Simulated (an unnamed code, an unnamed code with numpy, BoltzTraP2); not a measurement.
## Strain and the band edges of CsKH2 (invented, alpha-NaFeO2 type)

What does a small strain do to the gap and valleys of CsKH2 (invented, alpha-NaFeO2 type)? The cell was relaxed beforehand at this level; its volume lies 3.5 % under that of the starting entry.

Program: the unnamed code. Level of theory: DFT LDA, scalar-relativistic, plane waves, PAW. Results are calculated unless marked as measured.

Most raw output is cut from this account.

## Step 1: Set-up

The structure is trigonal, space group R-3m (No. 166). The conventional cell has a = 4.049 Å, b = 4.049 Å, c = 20.425 Å, α = 90.00°, β = 90.00°, γ = 120.00°. Nearest to K lie 6 H at 2.78 Å. Cs has 6 H at 3.01 Å nearest. Nearest to H lie 3 K at 2.78 Å and 3 Cs at 3.01 Å. Farther neighbours are not listed.

## Step 2: Tight relaxation

The runs that follow take small differences, which need a base closer to rest than an ordinary relaxation gives.

File input.yaml:

```yaml
crystal:
  lattice:
    - [2.0244547693, 1.168819506, 6.8083263381]
    - [-2.0244547693, 1.168819506, 6.8083263381]
    - [0.0, -2.3376390121, 6.8083263381]
  atoms:
    - { symbol: K, position: [1.0, 0.0, 0.0] }
    - { symbol: Cs, position: [0.5, 0.5, 0.5] }
    - { symbol: H, position: [0.25934411, 0.25934411, 0.25934411] }
    - { symbol: H, position: [0.74065589, 0.74065589, 0.74065589] }
kpoints:
  mp_grid: { grid: [9, 9, 9] }
hamiltonian:
  xc: lda
scf:
  occupations: { method: fixed }
output:
  forces: true
  stress: true
  eigenvalues: true
relax:
  adjacent_minimum: "off"
  f_tol: 0.001
  max_steps: 60
  cell: { stress_tol: 0.01 }
```

The run is started by

```
$ dft run input.yaml --threads 2 --pin off --max-ram 5120MiB --backend cpu --events-out ev --progress --plain --runs-dir out
```

It took 8.5 s on 2 threads of Arm Neoverse V2, shared host; peak memory 0.42 GiB.

Little changed from the start: no atom moved by 0.005 Å and no cell edge by 0.1 %.

Numbers from this step:

| Quantity | Value |
| --- | --- |
| free energy | -7033.2269 eV |
| pressure | -0.002219 GPa |
| energy per atom | -1758.3067 eV |
| volume per atom | 24.16 Å³ |
| VBM k | 0, 0, 0 |
| CBM k | 0.1111, -0.4444, -0.4444 |
| gap on the ground-state mesh | 2.078 eV |
| direct gap on the ground-state mesh | 2.096 eV |

## Step 3: Effective masses

The curvature is taken from levels at small steps around each extremum, in 13 directions and at two step lengths.

File input.yaml:

```yaml
crystal:
  lattice:
    - [2.0240506638, 1.1685861956, 6.8085142384]
    - [-2.0240506638, 1.1685861956, 6.8085142384]
    - [0.0, -2.3371723912, 6.8085142384]
  atoms:
    - { symbol: K, position: [1.0, 0.0, 0.0] }
    - { symbol: Cs, position: [0.5, 0.5, 0.5] }
    - { symbol: H, position: [0.2593434928, 0.2593434928, 0.2593434928] }
    - { symbol: H, position: [0.7406565072, 0.7406565072, 0.7406565072] }
kpoints:
  mp_grid: { grid: [9, 9, 9] }
hamiltonian:
  xc: lda
scf:
  occupations: { method: gaussian, width: 0.01 }
  n_extra_bands: 10
output:
  eigenvalues: true
  eigenstates:
    kpoints:
      - [0.0, -0.5, -0.5]
      - [0.002577101, -0.502577101, -0.5]
      - [0.00148789, -0.49851211, -0.50297578]
      - [0.00866887, -0.49133113, -0.49133113]
      - [0.002874383, -0.500770189, -0.502104194]
      - [0.000770189, -0.502874383, -0.497895806]
      - [0.007952102, -0.495692469, -0.493870184]
      - [-0.004307531, -0.507952102, -0.506129816]
      [... 204 more points cut here ...]
checkpoint:
  read: start.run
  write: ck
  compress: false
  write_wavefunctions: false
  write_every: 100000
```

Elapsed: 8.2 s, on 2 threads; peak memory 0.46 GiB; 16 s of CPU time.

Numbers from this step:

```yaml
gap: 1.981 eV
least_direct_gap_at_the_extrema: 2.096 eV
```

Principal masses from central differences at 0.008 and 0.03 1/Å; none where several bands meet, where no mass tensor could be fitted or where the gap at the point is too small for a parabola. Band extrema:

```
      band  point  k1    k2    k3  valleys in the zone  degeneracy  E - E_VBM (eV)  direct gap there (eV)  m1 (m_e)  m2 (m_e)  m3 (m_e)  DOS mass of one valley (m_e)  conductivity mass (m_e)  non-parabolicity (1/eV)
conduction      F   0  -0.5  -0.5                    3           1           1.981                   2.13     0.365     0.425     0.791                         0.497                    0.472                        -
conduction      Γ   0     0     0                    1           1           2.096                  2.096     0.346     0.459     0.459                         0.418                    0.414                        -
   valence      Γ   0     0     0                    1           1               0                  2.096     0.352      1.08      1.08                         0.742                    0.639                        -
   valence      F   0  -0.5  -0.5                    3           1         -0.1492                   2.13     0.394      1.31      2.86                          1.14                    0.822                        -
```

The refined gap is 1.981 eV, 97 meV under the value on the ground-state mesh, which misses an extremum. Spin–orbit coupling is left out, and with these heavy atoms it can move the edges and change the masses.

## Step 4: Strained cell: uniform, +0.5 %

Uniform scaling of the cell gives the volume potentials and the stiffness against it.

The cell differs from the one that the last finished run ended in (a 7.198 → 7.234 Å, b 7.198 → 7.234 Å, c 7.198 → 7.234 Å).

File input.yaml:

```yaml
crystal:
  lattice:
    - [2.0341709171, 1.1744291265, 6.8425568096]
    - [-2.0341709171, 1.1744291265, 6.8425568096]
    - [0.0, -2.3488582531, 6.8425568096]
  atoms:
    - { symbol: K, position: [1.0, 0.0, 0.0] }
    - { symbol: Cs, position: [0.5, 0.5, 0.5] }
    - { symbol: H, position: [0.2593434928, 0.2593434928, 0.2593434928] }
    - { symbol: H, position: [0.7406565072, 0.7406565072, 0.7406565072] }
kpoints:
  mp_grid: { grid: [6, 6, 6] }
hamiltonian:
  xc: lda
scf:
  occupations: { method: gaussian, width: 0.01 }
  n_extra_bands: 7
output:
  forces: true
  stress: true
  eigenvalues: true
  eigenstates:
    kpoints:
      - [0.0, 0.5, 0.5]
      - [0.5, 0.0, 0.5]
      - [0.5, 0.5, 0.0]
      - [0.0, 0.0, 0.0]
      - [0.0, 0.0, 0.0]
  write_potential: true
  volumetric_format: npy
relax:
  adjacent_minimum: "off"
  f_tol: 0.002
  max_steps: 30
```

It took 4 s on 2 threads; peak memory 0.37 GiB.

Hardly anything moved in the relaxation; the energy changed by under 0.2 meV an atom.

From the run's Fermi level; bands 1 to 10 are filled. Levels at the listed points:

```
 k1   k2   k3  band 8 (eV)  band 9 (eV)  band 10 (eV)  band 11 (eV)  band 12 (eV)  band 13 (eV)
  0  0.5  0.5       -8.985       -2.277        -1.146         1.006         2.589         4.222
0.5    0  0.5       -8.985       -2.277        -1.146         1.006         2.589         4.222
0.5  0.5    0       -8.985       -2.277        -1.146         1.006         2.589         4.222
  0    0    0       -8.675       -3.325        -1.006          1.11          4.14          4.14
  0    0    0       -8.675       -3.325        -1.006          1.11          4.14          4.14
```

The pressure is -0.21 GPa.

## Step 5: Strained cell: uniform, -0.5 %

The opposite sign, so that central differences cancel the even orders.

The cell differs from the one that the last finished run ended in (a 7.234 → 7.162 Å, b 7.234 → 7.162 Å, c 7.234 → 7.162 Å).

input.yaml, as its differences from that of step 4:

```diff
@@ -2,5 +2,5 @@
   lattice:
-    - [2.0341709171, 1.1744291265, 6.8425568096]
-    - [-2.0341709171, 1.1744291265, 6.8425568096]
-    - [0.0, -2.3488582531, 6.8425568096]
+    - [2.0139304104, 1.1627432646, 6.7744716672]
+    - [-2.0139304104, 1.1627432646, 6.7744716672]
+    - [0.0, -2.3254865292, 6.7744716672]
   atoms:
```

Elapsed: 3.9 s, on 2 threads; peak memory 0.37 GiB; 7.4 s of CPU time.

No atom moved by 0.005 Å in the relaxation.

From the run's Fermi level; bands 1 to 10 are filled. Levels at the listed points:

```
 k1   k2   k3  band 8 (eV)  band 9 (eV)  band 10 (eV)  band 11 (eV)  band 12 (eV)  band 13 (eV)
  0  0.5  0.5       -8.977       -2.345        -1.133        0.9746         2.561         4.224
0.5    0  0.5       -8.977       -2.345        -1.133        0.9746         2.561         4.224
0.5  0.5    0       -8.977       -2.345        -1.133        0.9746         2.561         4.224
  0    0    0       -8.643       -3.378       -0.9745           1.1         4.147         4.147
  0    0    0       -8.643       -3.378       -0.9745           1.1         4.147         4.147
```

The pressure is 0.22 GPa.

## Step 6: Strained cell: along x, +0.5 %

A stretch along x gives the potentials and stresses for that axis.

input.yaml, as its differences from that of step 5:

```diff
@@ -2,5 +2,5 @@
   lattice:
-    - [2.0139304104, 1.1627432646, 6.7744716672]
-    - [-2.0139304104, 1.1627432646, 6.7744716672]
-    - [0.0, -2.3254865292, 6.7744716672]
+    - [2.0341709171, 1.1685861956, 6.8085142384]
+    - [-2.0341709171, 1.1685861956, 6.8085142384]
+    - [0.0, -2.3371723912, 6.8085142384]
   atoms:
```

Wall time 5.3 s (2 threads); peak memory 0.41 GiB; 10 s of CPU time.

Hardly anything moved in the relaxation; the energy changed by under 0.2 meV an atom.

From the run's Fermi level; bands 1 to 10 are filled. Levels at the listed points:

```
 k1   k2   k3  band 8 (eV)  band 9 (eV)  band 10 (eV)  band 11 (eV)  band 12 (eV)  band 13 (eV)
  0  0.5  0.5       -8.977       -2.301        -1.145        0.9963          2.58         4.235
0.5    0  0.5       -8.977       -2.301        -1.145        0.9963          2.58         4.235
0.5  0.5    0       -8.993       -2.299         -1.14        0.9926         2.582         4.234
  0    0    0       -8.661       -3.343       -0.9926         1.108         4.105          4.17
  0    0    0       -8.661       -3.343       -0.9926         1.108         4.105          4.17
```

## Step 7: Strained cell: along x, -0.5 %

The cell differs from the one that the last finished run ended in (γ 32.8 → 32.5°; other edges change by under 0.2 %).

input.yaml, as its differences from that of step 6:

```diff
@@ -2,4 +2,4 @@
   lattice:
-    - [2.0341709171, 1.1685861956, 6.8085142384]
-    - [-2.0341709171, 1.1685861956, 6.8085142384]
+    - [2.0139304104, 1.1685861956, 6.8085142384]
+    - [-2.0139304104, 1.1685861956, 6.8085142384]
     - [0.0, -2.3371723912, 6.8085142384]
```

The job ended after 5.3 s (2 threads; peak memory 0.41 GiB; 10 s of CPU time).

No atom moved by 0.005 Å in the relaxation.

From the run's Fermi level; bands 1 to 10 are filled. Levels at the listed points:

```
 k1   k2   k3  band 8 (eV)  band 9 (eV)  band 10 (eV)  band 11 (eV)  band 12 (eV)  band 13 (eV)
  0  0.5  0.5       -8.984       -2.317        -1.133        0.9864         2.572         4.213
0.5    0  0.5       -8.984       -2.317        -1.133        0.9864         2.572         4.213
0.5  0.5    0       -8.968       -2.321        -1.138        0.9906          2.57         4.215
  0    0    0       -8.646       -3.357       -0.9863         1.104         4.119         4.185
  0    0    0       -8.646       -3.357       -0.9863         1.104         4.119         4.185
```

## Step 8: Strained cell: along z, +0.5 %

A stretch along z gives the potentials and stresses for that axis.

The cell differs from the one that the last finished run ended in (a 7.196 → 7.231 Å, b 7.196 → 7.231 Å, c 7.198 → 7.231 Å).

input.yaml, as its differences from that of step 7:

```diff
@@ -2,5 +2,5 @@
   lattice:
-    - [2.0139304104, 1.1685861956, 6.8085142384]
-    - [-2.0139304104, 1.1685861956, 6.8085142384]
-    - [0.0, -2.3371723912, 6.8085142384]
+    - [2.0240506638, 1.1685861956, 6.8425568096]
+    - [-2.0240506638, 1.1685861956, 6.8425568096]
+    - [0.0, -2.3371723912, 6.8425568096]
   atoms:
```

The job ended after 3.9 s (2 threads; peak memory 0.37 GiB).

From the run's Fermi level; bands 1 to 10 are filled. Levels at the listed points:

```
 k1   k2   k3  band 8 (eV)  band 9 (eV)  band 10 (eV)  band 11 (eV)  band 12 (eV)  band 13 (eV)
  0  0.5  0.5        -8.98       -2.295        -1.137        0.9995          2.58         4.203
0.5    0  0.5        -8.98       -2.295        -1.137        0.9995          2.58         4.203
0.5  0.5    0        -8.98       -2.295        -1.137        0.9995          2.58         4.203
  0    0    0       -8.658       -3.339       -0.9995         1.107         4.155         4.155
  0    0    0       -8.658       -3.339       -0.9995         1.107         4.155         4.155
```

## Step 9: Strained cell: along z, -0.5 %

The cell differs from the one that the last finished run ended in (a 7.231 → 7.166 Å, b 7.231 → 7.166 Å, c 7.231 → 7.166 Å, α 32.5 → 32.8°, β 32.5 → 32.8°, γ 32.5 → 32.8°).

input.yaml, as its differences from that of step 8:

```diff
@@ -2,5 +2,5 @@
   lattice:
-    - [2.0240506638, 1.1685861956, 6.8425568096]
-    - [-2.0240506638, 1.1685861956, 6.8425568096]
-    - [0.0, -2.3371723912, 6.8425568096]
+    - [2.0240506638, 1.1685861956, 6.7744716672]
+    - [-2.0240506638, 1.1685861956, 6.7744716672]
+    - [0.0, -2.3371723912, 6.7744716672]
   atoms:
```

Run time: 3.9 s. Hardware: 2 threads; peak memory 0.37 GiB; 7.5 s of CPU time.

From the run's Fermi level; bands 1 to 10 are filled. Levels at the listed points:

```
 k1   k2   k3  band 8 (eV)  band 9 (eV)  band 10 (eV)  band 11 (eV)  band 12 (eV)  band 13 (eV)
  0  0.5  0.5       -8.982       -2.326        -1.143        0.9814          2.57         4.245
0.5    0  0.5       -8.982       -2.326        -1.143        0.9814          2.57         4.245
0.5  0.5    0       -8.982       -2.326        -1.143        0.9814          2.57         4.245
  0    0    0        -8.66       -3.364       -0.9814         1.103         4.131         4.131
  0    0    0        -8.66       -3.364       -0.9814         1.103         4.131         4.131
```

## Step 10: Deformation potentials

Levels of different cells share no zero. Differences between bands need none; single edges are taken against a deep semicore band.

This step: DFT LDA, scalar-relativistic, plane waves, PAW (unnamed code with numpy post-processing).

This step gave:

| Item | Value |
| --- | --- |
| modulus for uniform scaling (Voigt) | 14.2 GPa |
| conduction volume potential | 2.204 eV, from the deepest semicore band |
| valence volume potential | 0.122 eV, from the deepest semicore band |
| longitudinal constants | 24.9, 24.9, 26.3 GPa, along x, y and z of the run's Cartesian frame, ions relaxed |
| effective acoustic potentials | 2.22, 1.7 eV, electrons and holes, as the scattering model takes them: the volume part, with a shear part where a uniaxial potential or b and d were obtained; below cubic symmetry the r.m.s. over the strain directions that were run, each counted once |
| bulk modulus | 14.1 GPa |
| volume deformation potential of the gap | 2.082 eV, dE_gap/dlnV |
| pressure coefficient of the gap | -139.1 meV/GPa |

Central differences at +-0.005; hydro per unit volume strain; mean over a degenerate set; potential at the nuclei: smooth potential under a Gaussian of 0.2 Å, mean over atoms; neither reference gives absolute potentials. Deformation, by row:

```
strain        band  point  kx (Å⁻¹)  ky (Å⁻¹)  kz (Å⁻¹)  dE/d(strain), from the electrostatic potential at the nuclei (eV)  the same from the deepest semicore band (eV)  lowest branch less the mean (eV)  highest branch less the mean (eV)
 hydro  conduction      F     0.776     0.448    -0.308                                                                  -                                         2.204                                 -                                  -
 hydro  conduction      Γ         0         0         0                                                                  -                                          1.49                                 -                                  -
 hydro     valence      Γ         0         0         0                                                                  -                                         0.122                                 -                                  -
    xx  conduction      F     0.776     0.448    -0.308                                                                  -                                         2.931                                 -                                  -
    xx  conduction      F         0    -0.896    -0.308                                                                  -                                         2.136                                 -                                  -
    xx  conduction      Γ         0         0         0                                                                  -                                          2.35                                 -                                  -
    xx     valence      Γ         0         0         0                                                                  -                                         1.312                                 -                                  -
    zz  conduction      F     0.776     0.448    -0.308                                                                  -                                         1.603                                 -                                  -
    zz  conduction      Γ         0         0         0                                                                  -                                         0.125                                 -                                  -
    zz     valence      Γ         0         0         0                                                                  -                                        -2.021                                 -                                  -
```

One per cent more volume, by uniform scaling, moves the gap of 1.98 eV by +21 meV.

## Step 11: Summary of results

```yaml
modulus_for_uniform_scaling_voigt: 14.2 GPa
conduction_volume_potential: 2.204 eV, from the deepest semicore band
valence_volume_potential: 0.122 eV, from the deepest semicore band
longitudinal_constants: 24.9, 24.9, 26.3 GPa, along x, y and z of the run's Cartesian frame, ions relaxed
effective_acoustic_potentials: 2.22, 1.7 eV, electrons and holes, as the scattering model takes them: the volume part, with a shear part where a uniaxial potential or b and d were obtained; below cubic symmetry the r.m.s. over the strain directions that were run, each counted once
bulk_modulus: 14.1 GPa
volume_deformation_potential_of_the_gap: 2.082 eV, dE_gap/dlnV
pressure_coefficient_of_the_gap: -139.1 meV/GPa
```

In words: The gap changes by 2.08 eV per unit of uniform volume strain, and by -139 meV per GPa of hydrostatic pressure. Uniform shrinking of the cell narrows the gap. Differences between bands need no reference. Shifts of a single edge depend on the reference, and the one used here is not absolute. Spin–orbit coupling is left out, which can shift and split bands of the heavier elements. The structure was built on a prototype and is not known to exist; its stability against other structures was not tested. Below cubic symmetry pressure strains the axes unequally, so the pressure coefficient is built from the potentials along the axes and differs from −a/B.

[Launcher and loader lines and one remark on files are left out of these logs.]

[Logs are printed without paths, hosts, clocks, repeated set-up lines and the standing remarks that a program may print on its own settings, such as how far it seeks lower states.]

[Hosts, paths, dates, database ids (printed as entryN), source tags and the programs' standing remarks are cut or masked in the printed files.]
